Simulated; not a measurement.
## Ta2NO2 monolayer: a soft mode frozen in

Aim: this structure of Ta2NO2 monolayer is to be tested for unstable modes, and one is followed downhill.

Program: an electronic-structure code. Level of theory: DFT PBEsol, scalar-relativistic, plane waves, PAW; PAW set soft_1. Results are calculated unless marked as measured.

## (1) Starting point

The cell holds 5 atoms: 1 N, 2 Ta and 2 O. Cell: a = 3.101 Å, b = 3.101 Å, c = 32.600 Å, α = 90.0°, β = 90.0°, γ = 120.0°. Vacuum lies along c.

## (2) Response at finite wavevector

The cell comes from relaxations at this level that are not shown. Stability and thermal properties need the whole zone. Linear response on a 4×4×1 q mesh gives force constants as far as a supercell of that size would.

Input file input.yaml:

```yaml
crystal:
  lattice:
    - [3.1012477371, 0.0, 0.0]
    - [-1.5506238685, 2.6857593238, 0.0]
    - [0.0, 0.0, 32.6]
  atoms:
    - { symbol: "N", position: [0.0, 0.0, 0.3067484663] }
    - { symbol: Ta, position: [0.3333333333, 0.6666666667, 0.3430484821] }
    - { symbol: Ta, position: [0.6666666667, 0.3333333333, 0.2704484504] }
    - { symbol: O, position: [0.6666666667, 0.3333333333, 0.3761112037] }
    - { symbol: O, position: [0.3333333333, 0.6666666667, 0.2373857288] }
  periodic: [true, true, false]
kpoints:
  mp_grid: { grid: [20, 20, 1] }
hamiltonian:
  xc: pbesol
  pseudopotentials: { kind: paw, paw: { folder: soft_1 }, xc_functional: pbe }
scf:
  occupations: { method: methfessel_paxton, width: 0.2 }
output:
  eigenvalues: true
phonons:
  method: dfpt
  qmesh: [4, 4, 1]
  temperatures: { t_max: 1000, t_step: 50 }
  qpath:
    path:
      - [0.0, 0.0, 0.0]
      - [0.5, 0.0, 0.0]
      - [0.33333333, 0.33333333, 0.0]
      - [0.0, 0.0, 0.0]
    npoints: 10
```

Run with:

```bash
> dft run input.yaml --threads 4 --pin off --max-ram 16384MiB --backend cpu --events-out ev --progress --plain --runs-dir out
```

Numbers of over 12 decimals in the logs are rounded to 6 here.

Output:

```text
Warning: crystal.symmetry: narrowed to the stabiliser of the run's FFT grids — unitary ops 12 → 6. A phonons.method: dfpt run fills in the rows of the dynamical matrix that it does not solve by its symmetry operations, which is exact only for operations that map its FFT grids onto themselves: filled in by any other, the frequencies could depend on the order in which like atoms are typed, or, by more than the grids' own error, on where the crystal sits among the grids' points. Excluded: 6 operations. The run can therefore solve more perturbations, solve them on more k-points, or both, and cost more. [rest of the remark cut]
Engine: dft, aarch64-unknown-linux-gnu
Pseudopotentials: kind: paw
Pseudopotential: N, paw, valence charge 5, recommended cutoff 420 eV (normal), soft_1/N.paw
Pseudopotential: Ta, paw, valence charge 13, recommended cutoff 420 eV (normal), soft_1/Ta.paw
Pseudopotential: O, paw, valence charge 6, recommended cutoff 420 eV (normal), soft_1/O.paw
Functional definition: PBEsol
  exchange = pbesol_x
  correlation = pbesol_c
Crystal: 5 atoms, lattice volume = 271.532 Å³
Basis set: ecut = 420 eV, 5281 PW (Γ), exchange–correlation on 48×48×450 points (8 copies of the dense FFT grid, shifted against one another)
Bands: 27, of which v1, the nominal top of the filled ones, is band 22 counted from 1 (21 counted from 0)
Symmetry: 12 space group operations
k-points: 44 of 400 (irreducible under 6 space group operations, time reversal used)
Non-local potential: N, projectors of the file, l = 0: 2, l = 1: 2, l = 2: 1
Non-local potential: Ta, projectors of the file, l = 0: 3, l = 1: 2, l = 2: 2, l = 3: 1
Non-local potential: O, projectors of the file, l = 0: 2, l = 1: 2, l = 2: 1
PAW form: soft (Blöchl's): semilocal exchange-correlation on the pseudo side does not see the compensation charge
PAW frozen core: N, regenerated for the run's functional, and the local potential with it (the file was generated under x = pbe(κ = 0.804, μ = 0.219515), c = pbe(β = 0.066725))
PAW frozen core: Ta, regenerated for the run's functional, and the local potential with it (the file was generated under x = pbe(κ = 0.804, μ = 0.219515), c = pbe(β = 0.066725))
PAW frozen core: O, regenerated for the run's functional, and the local potential with it (the file was generated under x = pbe(κ = 0.804, μ = 0.219515), c = pbe(β = 0.066725))
PAW one-centre angular grid: N, 110 points (default); XC on 64 Gauss nodes
PAW one-centre angular grid: Ta, 590 points (default); XC on 64 Gauss nodes
PAW one-centre angular grid: O, 110 points (default); XC on 64 Gauss nodes
Initial density: superposition of atomic densities (neutral atoms: chi_scale 0, normalization atom)
Initial wavefunctions: pseudopotential atomic-orbital guess
Functional: x = pbesol(κ = 0.804, μ = 0.123457), c = pbesol(β = 0.046)
SCF iter   1: F=—  HF=-21123.997117 eV  |F-HF|=—  |Δ(HF+E_count)|=         —  Δρ=7.27e-2  dr2=1.63e1  ethr=3.10e-3  ⟨swp⟩=12.1  Hψ=9071  notcnv=0
preconditioner: auto → LDOS  [insulator: Δε(μ)=0.144 eV  Ē_g=12.535 eV  σ=0.200 eV  W_gap=0.50  n_scr=20 (ndim 8)  ℏωp=11.7 eV  f_vac=0.763  D(μ)=1.17/eV (n_scr^D=8)  ε∞_Penn≈1.9  β→1.0]
SCF iter   2: F=—  HF=-21123.656017 eV  |F-HF|=—  |Δ(HF+E_count)|=   3.41e-1  S|Δr|=    0.00e0  Δρ=9.07e-2  dr2=1.88e1  ethr=3.10e-3  ⟨swp⟩=6.6  Hψ=4935  notcnv=0  defer=30
SCF iter   3: F=—  HF=-21119.574164 eV  |F-HF|=—  |Δ(HF+E_count)|=    4.08e0  S|Δr|=    0.00e0  Δρ=7.45e-3  dr2=8.33e-2  ethr=3.10e-3  ⟨swp⟩=5.8  Hψ=4221  notcnv=0  defer=10
SCF iter   4: F=—  HF=-21119.572317 eV  |F-HF|=—  |Δ(HF+E_count)|=   1.85e-3  S|Δr|=    0.00e0  Δρ=2.61e-3  dr2=2.95e-2  ethr=1.94e-4  ⟨swp⟩=3.2  Hψ=3025  notcnv=0  defer=10
SCF iter   5: F=—  HF=-21119.567145 eV  |F-HF|=—  |Δ(HF+E_count)|=   5.17e-3  S|Δr|=    0.00e0  Δρ=9.35e-4  dr2=2.97e-3  ethr=6.85e-5  ⟨swp⟩=2.9  Hψ=2105  notcnv=0  defer=10
SCF iter   6: F=—  HF=-21119.566782 eV  |F-HF|=—  |Δ(HF+E_count)|=   3.63e-4  S|Δr|=    0.00e0  Δρ=2.62e-4  dr2=2.16e-4  ethr=6.90e-6  ⟨swp⟩=3.7  Hψ=2635  notcnv=0  defer=10
SCF iter   7: F=—  HF=-21119.566747 eV  |F-HF|=—  |Δ(HF+E_count)|=   3.51e-5  S|Δr|=    0.00e0  Δρ=6.79e-5  dr2=1.61e-5  ethr=5.03e-7  ⟨swp⟩=3.3  Hψ=2417  notcnv=0  defer=10
SCF iter   8: F=—  HF=-21119.566746 eV  |F-HF|=—  |Δ(HF+E_count)|=   1.08e-6  S|Δr|=    0.00e0  Δρ=1.13e-5  dr2=2.85e-7  ethr=3.75e-8  ⟨swp⟩=3.5  Hψ=2718  notcnv=0  defer=10
SCF iter   9: F=—  HF=-21119.566743 eV  |F-HF|=—  |Δ(HF+E_count)|=   3.20e-6  S|Δr|=    0.00e0  Δρ=2.21e-6  dr2=5.50e-9  ethr=6.64e-10  ⟨swp⟩=4.0  Hψ=3058  notcnv=0  defer=10
SCF iter  10: F=—  HF=-21119.566743 eV  |F-HF|=—  |Δ(HF+E_count)|=   7.31e-8  S|Δr|=    0.00e0  Δρ=8.14e-7  dr2=1.50e-9  ethr=1.28e-11  ⟨swp⟩=4.0  Hψ=3156  notcnv=0  defer=10
SCF iter  11: F=—  HF=-21119.566743 eV  |F-HF|=—  |Δ(HF+E_count)|=   5.49e-9  S|Δr|=    0.00e0  Δρ=1.58e-7  dr2=4.34e-11  ethr=3.49e-12  ⟨swp⟩=3.3  Hψ=2677  notcnv=0  defer=10
SCF iter  12: F=-21119.566743 eV  HF=-21119.566743 eV  |F-HF|=0.00e0  |Δ(HF+E_count)|=  2.33e-10  S|Δr|=    0.00e0  Δρ=3.33e-8  dr2=4.55e-12  ethr=1.00e-12  ⟨swp⟩=22.0  Hψ=12056  notcnv=0
SCF 1 converged in 12 iterations: F = -21119.566743 eV  dr2 = 4.55e-12
  greatest PAW one-centre occupation: 0.999 electrons in one spin orbital (limit 2), on the Ta atom at site 2 (counted from 0), in its partial waves of l = 0
phonons: the bands overlap, so this run is a metal and interpolates without the dipole-dipole term. If the crystal is really an insulator or semiconductor, its LO-TO splitting is missing
NSCF: frozen V_eff on 44 k-points
WARN: eigensolver did not converge (k=1): 1 band(s) unlocked after 2 eigensolves, warm-restarted (20 sweeps on the last) at ethr=1.76e-12 eV (storage-precision floor; scheduled 1.00e-12 eV) (lowest unlocked band 26, counted from 0; max residual 4.59e-5 eV among the unlocked bands, 4.59e-5 eV over every band; other slots of this pass that fall short are told together in one closing line; warning suppressed until the next SCF loop or pass starts)
WARN: eigensolver did not converge in 5 slots of this pass, the one above among them; of largest residual over every band (k=1): 1 band(s) unlocked (lowest unlocked band 26, counted from 0; max residual 4.59e-5 eV among the unlocked bands, 4.59e-5 eV over every band); of lowest unlocked band (k=1): band 26
NSCF: frozen V_eff on 111 k-points
DFPT response loops at q = (0, 0, 0) (fractional): preconditioner auto → none (partly filled bands, converged f_vac=0.775); β = 0.50; Broyden in place of MSR1
NSCF: frozen V_eff on 420 k-points
DFPT response loops at q = (0, 0.25, 0) (fractional): mixed as the last ones told, above
NSCF: frozen V_eff on 222 k-points
DFPT response loops at q = (0, -0.5, 0) (fractional): mixed as the last ones told, above
NSCF: frozen V_eff on 800 k-points
DFPT response loops at q = (0.25, 0.25, 0) (fractional): mixed as the last ones told, above
SCF converged after 12 iterations
Stability not checked: this state was not tested for a lower state beside it, because cold or Methfessel-Paxton smearing, or corrected tetrahedra, fill the levels in a way that the test cannot read (fill_not_monotonic; see scf.lower_state_search)
Free energy (F): -21119.566743 eV
Harris-Foulkes:  -21119.566743 eV  (|F-HF|=0.00e0)
Internal energy: -21119.566402 eV  (E = F + TS)
E sigma→0 (E₀):  -21119.566658 eV
Entropy (-TS):   -0.000341 eV (-0.068 meV/atom)
Fermi energy:    -5.332390 eV
--- Per-component energies (eV) ---
  E_band       = -1166.467625
  E_kinetic    = 1253.615050
  E_local      = -129024.879123  (includes V_loc(G=0)·N_el)
  E_nonlocal   = 123.990156
  E_hartree    = 63761.010109
  E_xc         = -839.079969
  E_vxc        = -724.882419  (∫ρ·V_xc dr)
  E_paw        = -16799.730742  (= ΣΔE_a)
  E_vpaw       = -316.333712  (= ΣTr[D̂ρ^β])
  E_aug_tail   = 0.002495  (compensation charges beyond the density's cutoff)
  E_ewald      = 60404.979521
  E_core_change = 0.526100  (= ΣΔE_core)
  E_smearing   = -0.000341  (= −TS)
  E_closure    = -0.000000  (closes the sum)
  Σ components = -21119.566743   (vs F -21119.566743, Δ=0.00e0)
--- Band table (eV; the first three rows and the last of 44) ---
  k-point 0: bands = [... 18 lower, -9.1647, -9.1647, -6.5732, -6.5732, -5.6623, -3.8456, -3.8456, -3.2745, ... 1 higher]
  k-point 1: bands = [... 18 lower, -9.2721, -9.2604, -6.5416, -6.4531, -5.6701, -3.8146, -3.8005, -3.2532, ... 1 higher]
  k-point 2: bands = [... 18 lower, -9.4870, -9.1118, -6.5934, -6.1535, -5.5881, -3.7099, -3.6913, -3.1953, ... 1 higher]
  k-point 43: bands = [... 18 lower, -10.2958, -10.0837, -5.5526, -5.0199, -4.9940, -2.8113, -2.5550, -2.5429, ... 1 higher]
--- Phonons (Γ-DFPT): 10 representative perturbations + reference (Σ response iterations 48) ---
  ASR residual: 3.106e-5 → 0.000e0 eV/Å²; symmetrization residual: 1.141e-5 eV/Å²
  The last average, over the group as it would stand without the narrowing to the FFT grids, took up to 8.569e-7 eV/Å² of the zone centre's force constants
  ASR residual per site (eV/Å²): 3.11e-5 1.07e-5 1.24e-5 1.14e-5 1.25e-5
  Γ frequencies (cm⁻¹): 0.00 0.00 0.00 115.88 115.88 200.45 383.73 383.73 395.53 395.53 557.38 565.05 601.12 639.52 639.52
--- Phonons (arbitrary-q DFPT): 4 irreducible q on the 4×4×1 mesh ---
  q = [0.0000, 0.0000, 0.0000] (star 1, of the zone-centre solve; hermiticity 6.78e-7, symmetrization 3.78e-11, taken by the last average 2.54e-8): 0.00 0.00 0.00 115.88 115.88 200.45 383.73 383.73 395.53 395.53 557.38 565.05 601.12 639.52 639.52
  q = [0.0000, 0.2500, 0.0000] (star 6, 15 solved perturbations on 210 of 400 k-point pairs; hermiticity 6.35e-7, symmetrization 1.95e-10, taken by the last average 9.35e-8): 75.48 76.09 109.49 110.52 143.11 169.38 369.55 388.39 409.48 423.21 518.36 524.92 597.13 621.44 638.77
  q = [0.0000, -0.5000, 0.0000] (star 3, 15 solved perturbations on 111 of 400 k-point pairs; hermiticity 1.24e-6, symmetrization 1.95e-10, taken by the last average 1.71e-7): -83.61 -66.09 11.76 45.53 122.11 125.28 390.57 406.69 418.77 426.29 489.44 492.40 580.75 610.23 613.35
  q = [0.2500, 0.2500, 0.0000] (star 6, 10 solved perturbations in 3050 linear systems a pass and spin channel, the states on 400 of 400 k-point pairs; hermiticity 5.94e-7, symmetrization 1.00e-10, taken by the last average 1.11e-7): -156.49 -17.43 56.66 97.12 122.71 152.25 378.04 407.31 416.22 424.33 488.81 490.48 573.38 611.99 633.78
  sum rule: each row above includes the acoustic sum rule's correction from the zone centre's row sums; it moved no ω² by more than (0.78 cm⁻¹)²
  mesh force constants: q→R imaginary residual 6.53e-18; ASR residual 3.106e-5 → 0.000e0 eV/Å²; symmetrization residual 1.776e-14 eV/Å²
  interpolated dispersion: 31 rows × 15 modes
  density of states and harmonic sums: on the 24×24×1 q-mesh, interpolated from the force constants of a 4×4×1 supercell (no non-analytic term)
  largest difference from the sums on the solved wave vectors: F 1.73e-2 eV, S 2.01e-5 and C_V 2.81e-6 eV/K
  zero-point energy: 0.307287 eV/cell   skipped modes (ω ≤ 0): 84, of them read as no rigid motion or as one in doubt: 81 (1.340e0 modes/cell left out, lowest -158.90 cm⁻¹)   left out of the sums: 8.97e-2 of the cell's modes: C_V's classical limit lies that fraction below 3 k_B per atom; for a crystal, a wire or a layer, F and S can be off by more, and a phonons.interpolated_qmesh denser along its periods is the remedy for the sampling
```

Run time: 31 min. Hardware: 4 threads of Arm Neoverse V2, shared host; peak memory 5.6 GiB.

This step gave:

| Item | Value |
| --- | --- |
| gap on the k-mesh | 0 eV |
| sum-rule residual before enforcement | 3.11e-5 eV/Å² |
| lowest frequency on the path | -160.6 cm⁻¹ |
| point group | -3m |
| highest frequency on the path or at a solved wavevector | 650.2 cm⁻¹ |
| area per atom | 1.666 Å² |
| highest optical mode at the zone centre (no LO-TO term) | 639.5 cm⁻¹ |
| lowest optical zone-centre mode | 115.9 cm⁻¹ |
| lowest mode on the q mesh (acoustic modes at Γ apart) | -156.5 cm⁻¹ |

Frequencies (cm⁻¹) solved at each irreducible wavevector; negative means imaginary. Frequencies by wavevector, by row:

| q in reciprocal lattice units | star | mode 1 | mode 2 | mode 3 | mode 4 | mode 13 | mode 14 | mode 15 |
| --- | --- | --- | --- | --- | --- | --- | --- | --- |
| 0 0 0 | 1 | 0 | 0 | 0 | 115.9 | 601.1 | 639.5 | 639.5 |
| 0 0.25 0 | 6 | 75.5 | 76.1 | 109.5 | 110.5 | 597.1 | 621.4 | 638.8 |
| 0 -0.5 0 | 3 | -83.6 | -66.1 | 11.8 | 45.5 | 580.8 | 610.2 | 613.4 |
| 0.25 0.25 0 | 6 | -156.5 | -17.4 | 56.7 | 97.1 | 573.4 | 612 | 633.8 |

Interpolated from a 4×4×1 q mesh. The phonon branches at the labelled points (cm⁻¹):

| point | branch 1 | branch 2 | branch 3 | branch 4 | branch 12 | branch 13 | branch 14 | branch 15 |
| --- | --- | --- | --- | --- | --- | --- | --- | --- |
| Γ | 0 | 0 | 0 | 116 | 565 | 601 | 640 | 640 |
| halfway | 76 | 76 | 110 | 110 | 525 | 597 | 621 | 639 |
| M | -84 | -66 | 12 | 46 | 492 | 581 | 610 | 613 |
| halfway | -86 | -62 | -11 | 59 | 486 | 577 | 613 | 616 |
| K | -54 | -54 | 59 | 83 | 481 | 591 | 591 | 618 |
| halfway | -71 | 82 | 110 | 113 | 518 | 596 | 607 | 650 |
| Γ | 0 | 0 | 0 | 116 | 565 | 601 | 640 | 640 |

Symmetry leaves 4 wavevectors to solve. The lowest mode among them, the acoustic zeros apart, lies at q = (0.25, 0.25, 0) and is imaginary, 156.5i cm⁻¹, so the energy falls along it. Between them the interpolated path dips to 161i cm⁻¹.

## (3) The mode frozen in, largest atomic shift 0 Å

The mode followed lies at q = (0, -0.5, 0) with frequency 66.1i cm⁻¹, one of the unstable modes though not the softest. At small amplitude the distorted cell has space group no. 11 by a symmetry search on the positions. The undistorted cell that holds it gives the zero of energy on the same k mesh.

System of this step: Ta2NO2 monolayer. The cell holds 10 atoms: 2 N, 4 Ta and 4 O. Cell: a = 3.101 Å, b = 5.372 Å, c = 32.600 Å, α = 90.0°, β = 90.0°, γ = 90.0°. It derives from Ta2NO2. Vacuum lies along c.

Input file input.yaml:

```yaml
crystal:
  lattice:
    - [3.1012477371, 0.0, 0.0]
    - [0.0, 5.3715186475, 0.0]
    - [0.0, 0.0, 32.6]
  atoms:
    - { symbol: "N", position: [0.5, 0.5, 0.3067484663] }
    - { symbol: "N", position: [0.0, 0.0, 0.3067484663] }
    - { symbol: Ta, position: [0.0, 0.3333333333, 0.3430484821] }
    - { symbol: Ta, position: [0.5, 0.8333333333, 0.3430484821] }
    - { symbol: Ta, position: [0.5, 0.1666666667, 0.2704484504] }
    - { symbol: Ta, position: [1.0, 0.6666666667, 0.2704484504] }
    - { symbol: O, position: [0.5, 0.1666666667, 0.3761112037] }
    - { symbol: O, position: [1.0, 0.6666666667, 0.3761112037] }
    - { symbol: O, position: [0.0, 0.3333333333, 0.2373857288] }
    - { symbol: O, position: [0.5, 0.8333333333, 0.2373857288] }
  periodic: [true, true, false]
kpoints:
  mp_grid: { grid: [12, 8, 1] }
hamiltonian:
  xc: pbesol
  pseudopotentials: { kind: paw, paw: { folder: soft_1 }, xc_functional: pbe }
scf:
  occupations: { method: methfessel_paxton, width: 0.2 }
output:
  forces: true
  stress: true
  eigenvalues: true
```

Output:

```text
[...]
Crystal: 10 atoms, lattice volume = 543.064 Å³
Basis set: ecut = 420 eV, 10623 PW (Γ), exchange–correlation on 48×72×450 points (8 copies of the dense FFT grid, shifted against one another)
Bands: 53, of which v1, the nominal top of the filled ones, is band 43 counted from 1 (42 counted from 0)
Symmetry: 8 space group operations
[...]
k-points: 35 of 96
[...]
k-point 0: bands = [... 39 lower, -9.1647, -7.6081, -6.5755, -6.5734, -5.6638, -4.1152, -3.8479, -3.8462, ... 6 higher]
  k-point 1: bands = [... 39 lower, -9.2336, -7.5960, -6.5412, -6.3910, -5.6652, -4.0786, -3.7969, -3.7794, ... 6 higher]
  k-point 2: bands = [... 39 lower, -9.0579, -7.5379, -6.6842, -5.9696, -5.4889, -4.0477, -3.8850, -3.8337, ... 6 higher]
  k-point 34: bands = [... 39 lower, -9.5190, -7.6063, -7.6063, -4.1133, -4.1133, -3.3990, -3.3990, -3.2743, ... 6 higher]
[key lines of the parts left out:]
SCF converged after 9 iterations
Free energy (F): -42239.130786 eV
Fermi energy:    -5.289321 eV
P = ½ c Tr σ = 0.0124 N/m
```

The job ended after 23 s (4 threads; peak memory 1.5 GiB).

Numbers from this step:

| Quantity | Value |
| --- | --- |
| energy from the undistorted cell | 0 meV/atom |

## (4) The mode frozen in, largest atomic shift 0.08 Å

The atoms are moved along the unstable eigenvector, the largest shift by 0.08 Å, with the cell fixed.

input.yaml, the sections that differ from step 3:

```yaml
crystal:
  lattice:
    - [3.1012477371, 0.0, 0.0]
    - [0.0, 5.3715186475, 0.0]
    - [0.0, 0.0, 32.6]
  atoms:
    - { symbol: "N", position: [0.5, 0.5145202693, 0.3072943062] }
    - { symbol: "N", position: [0.0, -0.0145202693, 0.3062026264] }
    - { symbol: Ta, position: [0.0, 0.3258762719, 0.3415383262] }
    - { symbol: Ta, position: [0.5, 0.8407903948, 0.3445586381] }
    - { symbol: Ta, position: [0.5, 0.1741237281, 0.2719586064] }
    - { symbol: Ta, position: [1.0, 0.6592096052, 0.2689382945] }
    - { symbol: O, position: [0.5, 0.1648437498, 0.3769029016] }
    - { symbol: O, position: [1.0, 0.6684895835, 0.3753195059] }
    - { symbol: O, position: [0.0, 0.3351562502, 0.236594031] }
    - { symbol: O, position: [0.5, 0.8315104165, 0.2381774266] }
  periodic: [true, true, false]
# kpoints, hamiltonian, scf, output: as in step 3
```

Output:

```text
[...]
Crystal: 10 atoms, lattice volume = 543.064 Å³
Basis set: ecut = 420 eV, 10623 PW (Γ), exchange–correlation on 48×72×450 points (8 copies of the dense FFT grid, shifted against one another)
Bands: 53, of which v1, the nominal top of the filled ones, is band 43 counted from 1 (42 counted from 0)
Symmetry: 4 space group operations
[...]
k-points: 35 of 96
[...]
k-point 0: bands = [... 39 lower, -9.1221, -7.5746, -6.5085, -6.4734, -5.6092, -4.0263, -3.8415, -3.8141, ... 6 higher]
  k-point 1: bands = [... 39 lower, -9.2089, -7.5646, -6.4650, -6.3051, -5.6230, -4.0032, -3.8056, -3.7373, ... 6 higher]
  k-point 2: bands = [... 39 lower, -9.0258, -7.5173, -6.5748, -5.9088, -5.4843, -3.9656, -3.8515, -3.8362, ... 6 higher]
  k-point 34: bands = [... 39 lower, -9.4941, -7.5711, -7.5711, -4.1473, -4.1473, -3.3626, -3.3626, -3.2091, ... 6 higher]
[key lines of the parts left out:]
SCF converged after 9 iterations
Free energy (F): -42239.148942 eV
Fermi energy:    -5.221272 eV
P = ½ c Tr σ = 0.1913 N/m
```

Run time: 22 s. Hardware: 4 threads; peak memory 1.5 GiB; 88 s of CPU time.

Numbers from this step:

- energy from the undistorted cell: -1.783 meV/atom

The energy, extrapolated to zero smearing, is -1.78 meV/atom against the undistorted cell.

## (5) Energy along the mode, all amplitudes (two of the runs are shown above)

An imaginary frequency means negative curvature, so the energy should fall and then rise again as anharmonic terms take over.

Numbers from this step:

```
depth at the lowest point sampled  : 1.783 meV/atom
largest atomic shift at that point : 0.08 Å
```

Energy from the parent against largest atomic shift:

| largest atomic shift (Å) | energy from the parent (meV/atom) |
| --- | --- |
| 0.0000 | 0 |
| 0.0400 | -0.622 |
| 0.0800 | -1.78 |
| 0.1400 | 2.43 |
| 0.2200 | 44.6 |

Displacement at unit largest shift by atom:

| atom | x (Å) | y (Å) | z (Å) | size |
| --- | --- | --- | --- | --- |
| N1 | 0.000 | 0.975 | 0.222 | 1.000 |
| N2 | 0.000 | -0.975 | -0.222 | 1.000 |
| Ta3 | 0.000 | -0.501 | -0.615 | 0.793 |
| Ta4 | 0.000 | 0.501 | 0.615 | 0.793 |
| Ta5 | 0.000 | 0.501 | 0.615 | 0.793 |
| Ta6 | 0.000 | -0.501 | -0.615 | 0.793 |
| O7 | 0.000 | -0.122 | 0.323 | 0.345 |
| O8 | 0.000 | 0.122 | -0.323 | 0.345 |
| O9 | 0.000 | 0.122 | -0.323 | 0.345 |
| O10 | 0.000 | -0.122 | 0.323 | 0.345 |

The lowest of the steps tried is at 0.08 Å, 1.78 meV/atom below the parent; the bottom of the well need not coincide with a step.

[end of part 1 of 2]

[Logs are printed without paths, hosts, clocks, repeated set-up lines and the standing remarks that a program may print on its own settings, such as how far it seeks lower states.]

[Hosts, paths, dates, database ids (printed as entryN), source tags and the programs' standing remarks are cut or masked in the printed files.]
